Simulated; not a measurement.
## SnH5CN2Cl3 (CH(NH2)2SnCl3): a band-gap study from PBE to G0W0 at the band limit

Wanted: the gap of SnH5CN2Cl3 (CH(NH2)2SnCl3) by functionals, hybrids and G0W0, carried to the basis limit, with what remains uncertain.

Method: density functionals, hybrids, G0W0, plane waves, PAW.

The structure was built from a prototype and need not be the compound's stable phase.

## (1) Set-up

The cell holds 12 atoms: 1 C, 5 H, 2 N, 1 Sn and 3 Cl. Its edges and angles: a = 5.679 Å, b = 5.679 Å, c = 5.679 Å, α = 90.0°, β = 90.0°, γ = 90.0°. It derives from C1Cl3H5N2Sn1.

The start is a generated structure, not a measured one.

## (2) Relaxing the structure

Gaps follow bond lengths, so the structure is brought to rest first.

This step: DFT, PBE-D3(BJ), plane waves, PAW; PAW set soft_1.

input.yaml reads:

```yaml
crystal:
  lattice:
    - [5.679432, 0.0, 0.0]
    - [0.0, 5.679432, 0.0]
    - [0.0, 0.0, 5.679432]
  atoms:
    - { symbol: C, position: [0.0053755523, 0.9275753295, 0.0139473789] }
    - { symbol: H, position: [0.0193263903, 0.7396160654, 0.0501441479] }
    - { symbol: "N", position: [0.7941918554, 0.0147587976, 0.9879174218] }
    - { symbol: "N", position: [0.2012005284, 0.0473194914, 0.000127682] }
    - { symbol: H, position: [0.650229375, 0.9095714517, 0.0013235489] }
    - { symbol: H, position: [0.3589858574, 0.9662719703, 0.0225862434] }
    - { symbol: H, position: [0.7689844979, 0.1879404515, 0.9540088834] }
    - { symbol: H, position: [0.2005540392, 0.2224660148, 0.9669559696] }
    - { symbol: Sn, position: [0.5, 0.5, 0.5] }
    - { symbol: Cl, position: [0.5, 0.5, 0.0] }
    - { symbol: Cl, position: [0.5, 0.0, 0.5] }
    - { symbol: Cl, position: [0.0, 0.5, 0.5] }
kpoints:
  mp_grid: { grid: [4, 4, 4] }
hamiltonian:
  xc: pbe
  dispersion: d3bj
  pseudopotentials: { kind: paw, paw: { folder: soft_1 } }
scf:
  occupations: { method: fermi_dirac, width: 0.02 }
relax:
  f_tol: 0.02
  max_steps: 100
  cell: {}
```

Command:

```console
dft run input.yaml --threads 2 --pin off --max-ram 92160MiB --backend cuda --events-out ev --progress --plain --runs-dir out --devices 1 --max-vram 13GiB
```

Numbers of over 12 decimals in the logs are rounded to 6 here.

The log of the run:

```text
GPUs: using 1 of 1 available (devices: 1).
Engine: dft, x86_64-unknown-linux-gnu
Pseudopotentials: kind: paw
Pseudopotential: C, paw, valence charge 4, recommended cutoff 420 eV (normal), soft_1/C.paw
Pseudopotential: H, paw, valence charge 1, recommended cutoff 420 eV (normal), soft_1/H.paw
Pseudopotential: N, paw, valence charge 5, recommended cutoff 420 eV (normal), soft_1/N.paw
Pseudopotential: Sn, paw, valence charge 14, recommended cutoff 420 eV (normal), soft_1/Sn.paw
Pseudopotential: Cl, paw, valence charge 7, recommended cutoff 420 eV (normal), soft_1/Cl.paw
Functional definition: PBE
  parameter kappa = 0.804
  parameter beta = 0.066725
  exchange = pbe_x(kappa = kappa, mu = beta*pi^2/3)
  correlation = pbe_c(beta = beta)
device memory: the entry about to start is reckoned to put 1.9 GiB on a device that reports 54.4 GiB free (of which the cap on the GPU budget leaves the run 13.0 GiB)
GPU FFT provider: cuFFT
GPU libraries: cuBLAS 13.8.2, cuFFT 12.4.0, cuSOLVER 12.3.4
Crystal: 12 atoms, lattice volume = 183.195 Å³
Basis set: ecut = 420 eV, 3695 PW (Γ), exchange–correlation on 80×80×80 points (8 copies of the dense FFT grid, shifted against one another)
Bands: 39, of which v1, the nominal top of the filled ones, is band 27 counted from 1 (26 counted from 0)
Symmetry: 1 space group operations
Space group: P1 (ITA 1), of the structure as read, at distance tolerance 5.7e-5 Å
k-points: 36 of 64 (time reversal used)
Non-local potential: C, projectors of the file, l = 0: 2, l = 1: 2, l = 2: 1
Non-local potential: H, projectors of the file, l = 0: 2, l = 1: 1
Non-local potential: N, projectors of the file, l = 0: 2, l = 1: 2, l = 2: 1
Non-local potential: Sn, projectors of the file, l = 0: 2, l = 1: 2, l = 2: 2, l = 3: 1
Non-local potential: Cl, projectors of the file, l = 0: 2, l = 1: 2, l = 2: 1
PAW form: soft (Blöchl's): semilocal exchange-correlation on the pseudo side does not see the compensation charge
PAW one-centre angular grid: C, 110 points (default); XC on 64 Gauss nodes
PAW one-centre angular grid: H, 110 points (default); XC on 64 Gauss nodes
PAW one-centre angular grid: N, 110 points (default); XC on 64 Gauss nodes
PAW one-centre angular grid: Sn, 590 points (default); XC on 64 Gauss nodes
PAW one-centre angular grid: Cl, 110 points (default); XC on 64 Gauss nodes
Initial density: superposition of atomic densities (chi_scale 0.1, normalization cell), built separately for each of the 2 bonded fragments (scf.initial_density.interfragment_charge_transfer: auto; true builds it for the cell as a whole; a typed value also counts as a typed key of the start: scf.initial_density.chi_scale says what that changes, if anything)
[...]
--- Per-component energies (eV) ---
  E_band       = -409.743795
  E_kinetic    = 1038.449091
  E_local      = -3380.330422  (includes V_loc(G=0)·N_el)
  E_nonlocal   = 335.937041
  E_hartree    = 1335.048211
  E_xc         = -655.060299
  E_vxc        = -690.220950  (∫ρ·V_xc dr)
  E_paw        = -6706.121607  (= ΣΔE_a)
  E_vpaw       = -383.672385  (= ΣTr[D̂ρ^β])
  E_aug_tail   = -0.002633  (compensation charges beyond the density's cutoff)
  E_ewald      = -2335.769210
  E_disp       = -1.179610  (pairwise vdW)
  E_smearing   = -0.000000  (= −TS)
  E_closure    = 0.000000  (closes the sum)
  Σ components = -10369.029439   (vs F -10369.029439, Δ=0.00e0)
--- Forces (eV/Å), atoms counted from 1 ---
  atom   1  C      0.00354874    -0.00309106     0.00188219
  atom   2  H      0.00356247     0.00569328    -0.00263964
  atom   3  N     -0.01367166     0.00226927    -0.00909845
  atom   4  N     -0.00224371     0.00032636     0.00331823
  atom   5  H      0.00662725    -0.00152376     0.00855149
  atom   6  H     -0.00229847    -0.00026235    -0.00224820
  atom   7  H      0.00210787    -0.00298323     0.00215157
  atom   8  H      0.00040131    -0.00242749     0.00099868
  atom   9  Sn     0.00220276    -0.00220765    -0.00330924
  atom  10  Cl     0.00108335     0.00132510     0.00222862
  atom  11  Cl    -0.00008609     0.00147114    -0.00122271
  atom  12  Cl    -0.00123350     0.00141056    -0.00061274
  max |Σ_I F_I| component: 3.19e-7 eV/Å
--- Stress (GPa, compression-positive) ---
       -0.012369       0.002787       0.021980
        0.002787      -0.011591      -0.001865
        0.021981      -0.001863      -0.008646
  P = ⅓ Tr σ = -0.0109 GPa (-0.109 kbar)
--- Band table (eV; the first three rows and the last of 36) ---
  k-point 0: bands = [... 23 lower, 0.0997, 0.1720, 0.2095, 0.6221, 5.6211, 6.7098, 7.4040, 7.7683, ... 8 higher]
  k-point 1: bands = [... 23 lower, 0.0698, 0.1876, 0.2942, 0.7522, 5.6132, 6.3285, 7.1634, 7.4681, ... 8 higher]
  k-point 2: bands = [... 23 lower, 0.0936, 0.2116, 0.3781, 1.0846, 5.3501, 5.6007, 7.1382, 7.5067, ... 8 higher]
  k-point 35: bands = [... 23 lower, 0.3018, 0.4067, 0.4948, 2.2381, 4.6061, 4.8349, 5.1764, 5.5979, ... 8 higher]
--- Relaxed structure (30 steps of the walk, 28 accepted, 2 SCFs on fresh bases) ---
  F+E_penalty+E_count = -10369.02943875 eV   max|allowed force component| = 1.367e-2 eV/Å   (the final SCF, on the basis selected at the relaxed cell)
  cell:  # Å, volume = 193.4774 Å³
    - [5.749545, 0.061455, 0.544713]
    - [0.061455, 5.908820, -0.066638]
    - [0.544713, -0.066638, 5.748159]
  atoms:
    - { symbol: C, position: [-0.018906, 0.943682, 0.017888] }
    - { symbol: H, position: [-0.073778, 0.774251, 0.071231] }
    - { symbol: N, position: [0.881462, 0.039656, 0.857440] }
    - { symbol: N, position: [0.141820, 0.037851, 0.118945] }
    - { symbol: H, position: [0.761563, 0.954657, -0.218539] }
    - { symbol: H, position: [0.216483, 0.951457, 0.238520] }
    - { symbol: H, position: [0.929658, 0.195135, 0.790441] }
    - { symbol: H, position: [0.210103, 0.193133, 1.071843] }
    - { symbol: Sn, position: [0.485682, 0.491407, 0.514271] }
    - { symbol: Cl, position: [0.438658, 0.501815, -0.029336] }
    - { symbol: Cl, position: [0.496772, -0.070419, 0.503870] }
    - { symbol: Cl, position: [0.029332, 0.502896, 0.560437] }
[key lines of the parts left out:]
SCF converged after 6 iterations
Free energy (F): -10369.029439 eV
Fermi energy:    3.422082 eV
```

Run time: 1.7 min. Hardware: 1 × NVIDIA H100 80GB HBM3 (shared by 6 runs) with 2 threads of AMD EPYC 7R13 (Zen 3), shared host; peak memory 0.99 GiB; 2.9 min of CPU time.

Step by step (22 of 32):

| step | energy less that of the first step (eV) | largest force component (eV/Å) | pressure (GPa) | volume (Å³) |
| --- | --- | --- | --- | --- |
| 1 | 0.0000 | 0.8039 | 0.74 | 183.20 |
| 2 | -0.1362 | 0.5538 | 0.04 | 188.35 |
| 4 | -0.2108 | 0.4070 | -0.63 | 186.58 |
| 5 | -0.2635 | 0.4664 | -0.62 | 185.14 |
| 7 | -0.3730 | 0.8246 | -0.81 | 183.92 |
| 8 | -0.4462 | 0.4616 | -0.13 | 186.36 |
| 10 | -0.4744 | 0.2836 | -0.22 | 188.84 |
| 11 | -0.4937 | 0.1998 | -0.03 | 189.79 |
| 13 | -0.5242 | 0.1590 | -0.15 | 191.49 |
| 14 | -0.5284 | 0.4493 | -0.09 | 191.16 |
| 16 | -0.5388 | 0.1729 | 0.22 | 191.50 |
| 17 | -0.5388 | 0.3360 | -0.41 | 192.67 |
| 19 | -0.5457 | 0.0305 | 0.06 | 191.47 |
| 20 | -0.5481 | 0.1108 | -0.25 | 191.06 |
| 22 | -0.5520 | 0.0547 | -0.09 | 191.17 |
| 23 | -0.5542 | 0.1302 | -0.29 | 190.53 |
| 25 | -0.5559 | 0.0596 | -0.19 | 191.20 |
| 26 | -0.5574 | 0.0421 | 0.03 | 190.17 |
| 28* | -0.5787 | 0.0159 | 0.11 | 190.71 |
| 29 | -0.5799 | 0.0201 | -0.04 | 193.08 |
| 31 | -0.5804 | 0.0135 | -0.01 | 193.48 |
| 32* | -0.5825 | 0.0137 | -0.01 | 193.48 |

Relaxation steps marked * repeat the geometry before them on a plane-wave basis chosen anew for their cell, so energy and pressure can jump there. Other such steps can lie between the rows shown. Relaxation steps 9, 24 were tried and not accepted.

```
     cell as run  before  after   change
           a (Å)   5.679  5.776   +1.7 %
           b (Å)   5.679  5.910   +4.1 %
           c (Å)   5.679  5.774   +1.7 %
           α (°)   90.00  91.25   +1.4 %
           β (°)   90.00  79.18  -12.0 %
           γ (°)   90.00  88.86   -1.3 %
volume (Å³/atom)   15.27  16.12   +5.6 %
```

The atoms that moved most (Å, as changes of fractional coordinates times the final cell):

| atom | dx | dy | dz | length |
| --- | --- | --- | --- | --- |
| H6 | -0.703 | -0.111 | 1.165 | 1.365 |
| H5 | 0.523 | 0.288 | -1.206 | 1.346 |
| H7 | 0.835 | 0.063 | -0.853 | 1.196 |
| N3 | 0.432 | 0.161 | -0.704 | 0.842 |
| N4 | -0.277 | -0.068 | 0.651 | 0.711 |
| H8 | 0.110 | -0.180 | 0.610 | 0.645 |
| H2 | -0.522 | 0.198 | 0.068 | 0.562 |
| Cl10 | -0.369 | 0.009 | -0.202 | 0.420 |

Final coordinates:

```cif
data_structure
_symmetry_space_group_name_H-M 'P 1'
_symmetry_Int_Tables_number 1
_cell_length_a 5.7756
_cell_length_b 5.9095
_cell_length_c 5.7743
_cell_angle_alpha 91.248
_cell_angle_beta 79.183
_cell_angle_gamma 88.858
_cell_volume 193.48
loop_
_atom_site_label
_atom_site_type_symbol
_atom_site_fract_x
_atom_site_fract_y
_atom_site_fract_z
_atom_site_occupancy
C1 C 0.98109 0.94368 0.01789 1
H2 H 0.92622 0.77425 0.07123 1
N3 N 0.88146 0.03966 0.85744 1
N4 N 0.14182 0.03785 0.11895 1
H5 H 0.76156 0.95466 0.78146 1
H6 H 0.21648 0.95146 0.23852 1
H7 H 0.92966 0.19513 0.79044 1
H8 H 0.21010 0.19313 0.07184 1
Sn9 Sn 0.48568 0.49141 0.51427 1
Cl10 Cl 0.43866 0.50181 0.97066 1
Cl11 Cl 0.49677 0.92958 0.50387 1
Cl12 Cl 0.02933 0.50290 0.56044 1
```

## (3) PBE bands

The cheap functional maps the bands first; the places of the edges decide which points the dearer methods must see.

This step: DFT, PBE, plane waves, PAW; PAW set soft_1.

input.yaml reads:

```yaml
crystal:
  lattice:
    - [5.7495448321, 0.0614553157, 0.5447128158]
    - [0.0614553157, 5.9088202652, -0.0666377089]
    - [0.5447128158, -0.0666377089, 5.7481586069]
  atoms:
    - { symbol: C, position: [-0.0189059328, 0.9436820466, 0.0178882993] }
    - { symbol: H, position: [-0.0737775816, 0.7742508549, 0.0712310994] }
    - { symbol: "N", position: [0.8814618376, 0.0396557453, 0.8574399153] }
    - { symbol: "N", position: [0.1418197887, 0.0378510038, 0.1189453882] }
    - { symbol: H, position: [0.7615626863, 0.9546566502, -0.2185394962] }
    - { symbol: H, position: [0.2164826987, 0.9514571223, 0.2385203937] }
    - { symbol: H, position: [0.9296576348, 0.1951346974, 0.7904406074] }
    - { symbol: H, position: [0.2101028628, 0.1931330491, 1.0718434576] }
    - { symbol: Sn, position: [0.4856819093, 0.4914066488, 0.5142706067] }
    - { symbol: Cl, position: [0.4386582902, 0.5018149019, -0.0293362885] }
    - { symbol: Cl, position: [0.496771532, -0.070419092, 0.5038700487] }
    - { symbol: Cl, position: [0.0293323699, 0.5028959437, 0.5604372443] }
kpoints:
  mp_grid: { grid: [4, 4, 4] }
  band_path:
    path:
      - [[0.0, 0.0, 0.0], [0.5, 0.0, 0.0], [0.5, 0.5, 0.0], [0.0, 0.0, 0.0], [0.5, 0.5, 0.5], [0.5, 0.0, 0.0]]
      - [[0.5, 0.5, 0.0], [0.5, 0.5, 0.5]]
    npoints: 10
hamiltonian:
  xc: pbe
  pseudopotentials: { kind: paw, paw: { folder: soft_1 } }
scf:
  occupations: { method: fermi_dirac, width: 0.02 }
  n_extra_bands: 8
output:
  eigenvalues: true
  forces: true
  stress: true
  write_density: true
  write_potential: true
  elf: true
  volumetric_format: npy
```

The log of the run:

```text
[...]
GPUs: using 1 of 1 available (devices: 1).
[...]
GPU FFT provider: cuFFT
GPU libraries: cuBLAS 13.8.2, cuFFT 12.4.0, cuSOLVER 12.3.4
Crystal: 12 atoms, lattice volume = 193.477 Å³
Basis set: ecut = 420 eV, 3783 PW (Γ), exchange–correlation on 80×80×80 points (8 copies of the dense FFT grid, shifted against one another)
Bands: 35, of which v1, the nominal top of the filled ones, is band 27 counted from 1 (26 counted from 0)
Symmetry: 1 space group operations
[...]
k-points: 36 of 64 (time reversal used)
[...]
GPU buffer pool allocated for 64000 grid points (all kernels)
[...]
SCF iter   1: F=—  HF=-10370.795600 eV  |F-HF|=—  |Δ(HF+E_count)|=         —  Δρ=7.29e-2  dr2=9.20e0  ethr=3.10e-3  ⟨swp⟩=8.6  Hψ=6509  notcnv=0
[...]
SCF iter   9: F=-10367.849829 eV  HF=-10367.849829 eV  |F-HF|=2.99e-8  |Δ(HF+E_count)|=   8.71e-7  Δρ=5.07e-6  dr2=5.19e-8  ethr=1.85e-10  ⟨swp⟩=21.1  Hψ=12930  notcnv=0
SCF 1 converged in 9 iterations: F = -10367.849829 eV  dr2 = 5.19e-8
[...]
NSCF: frozen V_eff on 62 k-points
SCF converged after 9 iterations
Free energy (F): -10367.849829 eV
[...]
Internal energy: -10367.849829 eV  (E = F + TS)
E sigma→0 (E₀):  -10367.849829 eV
Fermi energy:    3.422109 eV
[...]
--- Forces (eV/Å), atoms counted from 1 ---
  atom   1  C      0.00139930     0.00315579     0.00415332
  atom   2  H      0.00446112     0.01402558    -0.00349141
  atom   3  N     -0.01064523     0.00194846    -0.00107013
  atom   4  N     -0.01043565     0.00000254     0.00004939
  atom   5  H      0.00943327    -0.00012613     0.01015923
  atom   6  H     -0.00378920     0.00103772    -0.00495590
  atom   7  H      0.00097552    -0.00498126     0.00456911
  atom   8  H     -0.00200178    -0.00417274     0.00202394
  atom   9  Sn     0.01824503     0.00122295    -0.01959337
  atom  10  Cl     0.01688283    -0.00797558     0.02968030
  atom  11  Cl     0.00393576     0.00404175    -0.00536047
  atom  12  Cl    -0.02841170    -0.00820909    -0.01616738
  max |Σ_I F_I| component: 4.93e-5 eV/Å
--- Stress (GPa, compression-positive) ---
        0.849592      -0.017278      -0.083442
       -0.017279       0.919816       0.018579
       -0.083441       0.018581       0.853757
  P = ⅓ Tr σ = 0.8744 GPa (8.744 kbar)
--- Band table (eV; the first three rows and the last of 36) ---
  k-point 0: bands = [... 23 lower, 0.0997, 0.1720, 0.2095, 0.6221, 5.6210, 6.7099, 7.4040, 7.7683, ... 4 higher]
  k-point 1: bands = [... 23 lower, 0.0698, 0.1876, 0.2942, 0.7522, 5.6132, 6.3285, 7.1634, 7.4682, ... 4 higher]
  k-point 2: bands = [... 23 lower, 0.0936, 0.2116, 0.3781, 1.0846, 5.3501, 5.6007, 7.1383, 7.5067, ... 4 higher]
  k-point 35: bands = [... 23 lower, 0.3018, 0.4067, 0.4948, 2.2381, 4.6062, 4.8349, 5.1765, 5.5979, ... 4 higher]
```

Run time: 10 s. Hardware: 1 × NVIDIA H100 80GB HBM3 (shared by 6 runs) with 2 threads; peak memory 1 GiB; 14 s of CPU time.

Numbers from this step:

* pressure: 0.8744 GPa
* filled bands: 27
* gap: 2.368 eV
* valence top at: R
* conduction bottom at: R
* least direct gap: 2.368 eV

The gap is direct, at (0.500, 0.500, 0.500).

Electronic bands along the path, in eV, zero at the top of the highest nominally filled band:

```
    point  band 24  band 25  band 26  band 27  band 28  band 29  band 30  band 31
        Γ    -2.14    -2.07    -2.03    -1.62     3.38     4.47     5.17     5.53
  halfway    -2.17    -2.05    -1.94    -1.49     3.38     4.09     4.92     5.24
        X    -2.15    -2.03    -1.86    -1.15     3.11     3.37     4.91     5.27
  halfway    -2.15    -1.94    -1.84    -0.90     2.94     3.38     3.95     4.92
        M    -2.17    -1.93    -1.77    -0.44     2.75     2.86     3.40     4.80
  halfway    -2.19    -1.97    -1.89    -1.26     3.39     3.90     4.13     4.98
        Γ    -2.14    -2.07    -2.03    -1.62     3.38     4.47     5.17     5.53
  halfway    -2.03    -1.94    -1.85    -0.98     3.34     3.46     3.87     4.58
        R    -1.94    -1.83    -1.74     0.00     2.37     2.60     2.94     3.36
  halfway    -2.02    -1.91    -1.71    -0.73     2.80     3.33     3.72     4.18
        X    -2.15    -2.03    -1.86    -1.15     3.11     3.37     4.91     5.27
jump to M    -2.17    -1.93    -1.77    -0.44     2.75     2.86     3.40     4.80
  halfway    -2.00    -1.85    -1.79    -0.28     2.56     2.70     3.34     4.00
        R    -1.94    -1.83    -1.74     0.00     2.37     2.60     2.94     3.36
```

ELF in the ac plane at fractional y = 0.930, with atoms of C and H and Cl within 0.2 Å of it. It is the smooth field of the valence electrons, not physical close to the nuclei.

Ten even steps from '0' (0.00) to '9' (0.98), each cell a mean:
```
3566420000133465
7532100000377668
7410000100399977
6300035652169987
3100378887315655
0001688888730111
0002688558862000
0001588537884000
0000278878974000
1354127888862000
2599712577620001
3589940133100122
5578851000001465
5777741000002564
1687641000012451
```
Columns run along a (5.8 Å), rows up along c (5.8 Å). Atoms in or near the plane, at fractional coordinates: C at (0.98, 0.02), H at (0.76, 0.78), H at (0.22, 0.24), Cl at (0.50, 0.50).

Valence density in the ac plane at fractional y = 0.930, with atoms of C and H and Cl within 0.2 Å of it. It is the smooth field of the valence electrons, not physical close to the nuclei.

Values in e/Å³, 15 rows by 16 columns, each cell a mean:
```
1.3 0.8 0.4 0.2 0.1 0.0 0.0 0.0 0.0 0.0 0.0 0.1 0.3 0.6 1.2 1.7
0.8 0.4 0.2 0.1 0.0 0.0 0.0 0.0 0.0 0.0 0.1 0.3 0.6 1.0 1.2 1.2
0.4 0.2 0.1 0.0 0.0 0.0 0.0 0.0 0.0 0.0 0.1 0.5 1.2 1.3 1.1 0.8
0.2 0.1 0.0 0.0 0.0 0.1 0.1 0.1 0.1 0.1 0.1 0.3 0.9 0.8 0.6 0.4
0.1 0.0 0.0 0.0 0.1 0.2 0.4 0.5 0.5 0.3 0.1 0.1 0.2 0.2 0.2 0.1
0.0 0.0 0.0 0.0 0.1 0.4 1.0 1.4 1.4 0.9 0.4 0.1 0.1 0.1 0.0 0.0
0.0 0.0 0.0 0.0 0.2 0.6 1.5 1.4 1.3 1.6 0.8 0.2 0.1 0.0 0.0 0.0
0.0 0.0 0.0 0.0 0.1 0.5 1.4 1.3 1.0 1.6 1.0 0.3 0.1 0.0 0.0 0.0
0.0 0.0 0.0 0.0 0.1 0.3 0.9 1.5 1.6 1.5 0.8 0.3 0.1 0.0 0.0 0.0
0.0 0.1 0.1 0.1 0.1 0.1 0.3 0.6 0.9 0.7 0.4 0.2 0.1 0.0 0.0 0.0
0.1 0.2 0.5 0.7 0.4 0.1 0.1 0.2 0.2 0.2 0.1 0.1 0.0 0.0 0.0 0.1
0.3 0.5 0.9 1.4 0.8 0.2 0.1 0.0 0.1 0.1 0.0 0.0 0.0 0.1 0.1 0.2
0.7 0.9 1.2 1.2 0.6 0.2 0.0 0.0 0.0 0.0 0.0 0.0 0.1 0.2 0.4 0.6
1.6 1.4 1.3 0.9 0.4 0.1 0.0 0.0 0.0 0.0 0.0 0.0 0.1 0.4 0.9 1.4
1.6 1.4 0.9 0.6 0.3 0.1 0.0 0.0 0.0 0.0 0.0 0.1 0.2 0.5 1.2 1.7
```
Columns run along a (5.8 Å), rows up along c (5.8 Å). Atoms in or near the plane, at fractional coordinates: C at (0.98, 0.02), H at (0.76, 0.78), H at (0.22, 0.24), Cl at (0.50, 0.50).

(Part 1 of 3 ends here.)

[Paths, hosts, dates, memory and timing lines, banners, echoed tables and standing remarks are left out of the program output.]

[Logs are printed without paths, hosts, clocks, repeated set-up lines and the standing remarks that a program may print on its own settings, such as how far it seeks lower states.]

[Runs of the session that timed out or met a known fault of the program may be left out.]

[Cells called generated may have been cut or substituted from an entry of the Crystallography Open Database or the Materials Project.]

[Hosts, paths, dates, database ids (printed as entryN), source tags and the programs' standing remarks are cut or masked in the printed files.]
